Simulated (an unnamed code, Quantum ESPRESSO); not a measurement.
# Calculated records

```cif
data_catio3
_symmetry_space_group_name_H-M 'Pm-3m'
_symmetry_Int_Tables_number 221
_cell_length_a 3.9080
_cell_length_b 3.9080
_cell_length_c 3.9080
_cell_angle_alpha 90.000
_cell_angle_beta 90.000
_cell_angle_gamma 90.000
_cell_volume 59.68
loop_
_atom_site_label
_atom_site_type_symbol
_atom_site_symmetry_multiplicity
_atom_site_Wyckoff_symbol
_atom_site_fract_x
_atom_site_fract_y
_atom_site_fract_z
_atom_site_occupancy
Ca1 Ca 1 a 0.00000 0.00000 0.00000 1
O1 O 3 c 0.50000 0.50000 0.00000 1
Ti1 Ti 1 b 0.50000 0.50000 0.50000 1
_calc_subject 'Evanescent states of CaTiO3, cubic perovskite type, lattice constant set to 3.908 Å'
_calc_method 'plane-wave DFT, LDA, GBRV ultrasoft pseudopotentials (and 2 further levels or steps)'
_calc_program 'Quantum ESPRESSO 7.5 and the unnamed code'
_calc_settings_of_one_run 'cutoff 40 Ry, fixed occupations, nbnd 24, SCF threshold 1.00e-9 Ry, gbrv-lda-1.5 potentials, 6×6×6 k-mesh, mpi ranks 2, pools 2, omp threads 1'
_calc_notes 'A semilocal gap is too small, often by a third to a half and by more in narrow-gap crystals, so real barriers decay faster.'
_calc_gap_on_the_scf_mesh '1.75 eV'
_calc_smallest_kappa_at_mid_gap_among_the_four_k_points_at_the_zone_centre '0.241 Å⁻¹'
_calc_peak_of_the_smallest_kappa_in_the_stop_band_at_the_zone_centre '0.243 Å⁻¹'
_calc_peak_of_the_smallest_kappa_in_the_stop_band_at_1_over_2_0 '0.278 Å⁻¹'
_calc_peak_of_the_smallest_kappa_in_the_stop_band_at_1_over_2_1_over_2 '0.341 Å⁻¹'
_calc_peak_of_the_smallest_kappa_in_the_stop_band_at_1_over_4_0 '0.270 Å⁻¹'
_calc_energy_of_the_peak_at_the_zone_centre_over_the_highest_filled_level '0.85 eV'
_calc_peak_at_the_zone_centre_by_dft '0.243 Å⁻¹'
```

Measured cost of this study's runs, whether or not they are used above (LDA, CaTiO3, 5 atoms), on shared hosts:

| program | run | k-mesh | cutoff | hardware | wall time |
| --- | --- | --- | --- | --- | --- |
| unnamed code | SCF and transmission | 6×6×6 | 420 eV | 2 threads of Intel Xeon Platinum 8488C (Sapphire Rapids) | 16 s |

Each time is that of one step. Some steps read the files of earlier runs, which need not all be listed here.

[Logs are printed without paths, hosts, clocks, repeated set-up lines and the standing remarks that a program may print on its own settings, such as how far it seeks lower states.]

[Hosts, paths, dates, database ids (printed as entryN), source tags and the programs' standing remarks are cut or masked in the printed files.]

[Maps of the electrostatic potential energy from the unnamed code leave out the sawtooth potential of an applied field or a dipole correction, so their vacuum need not be flat; planar profiles and work functions include it.]
